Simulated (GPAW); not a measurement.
Entries from a set of simulations; values are calculated unless marked as measured.

```
! title: Screening of a field by honeycomb SnS monolayer
! method: GPAW, PAW setups; slab in vacuum (and 2 further levels or steps)
! program: GPAW 26.7.0
! settings of one run: mode pw, cutoff 400 eV, PBE, k mesh (9, 9), fermi-dirac smearing, smearing width 0.05 eV, nbands 200, dipole on, probe 6.8 Å, vac 9 Å
! cost: 10 runs, 4.8 min in all on 1 thread of Intel Xeon Platinum 8488C (Sapphire Rapids), shared host (the runs of this entry)
! notes: The levels nearest the Fermi level on the mesh lie 2.33 eV apart, so the slab is gapped there: the smearing puts the Fermi level inside the gap, and from either face the ionisation energy is the work function plus 1.2 eV. Both are Kohn-Sham levels on the mesh, and semilocal gaps are too small, so the affinity tends to come out too large and the ionisation energy too small. The relaxation of atoms and cell ran in a fully periodic cell without the dipole layer, so the atoms of this polar layer felt a small spurious field. The layer’s cell and atoms come from the relaxation; spin-orbit coupling and temperature are left out.
! work function, upper and lower face (Fermi level placed in the gap by the smearing): 4.365 and 5.497 eV
! ionisation energy from the upper face (highest filled level on the mesh): 5.53 eV
! electron affinity from the upper face (lowest empty Kohn-Sham level on the mesh): 3.20 eV
! dipole along the normal: 0.0761 e Å
! induced dipole per field: 0.267 e Å per V/Å
! out-of-plane polarisability per area, α/(ε0 A): 3.96 Å
CELL_PARAMETERS angstrom
3.75000 0.00000 0.00000
-1.87500 3.24760 0.00000
0.00000 0.00000 19.46000
ATOMIC_POSITIONS crystal
S 0.66667 0.33333 0.46249
Sn 0.33333 0.66666 0.53751
```

[Logs are printed without paths, hosts, clocks, repeated set-up lines and the standing remarks that a program may print on its own settings, such as how far it seeks lower states.]

[Hosts, paths, dates, database ids (printed as entryN), source tags and the programs' standing remarks are cut or masked in the printed files.]
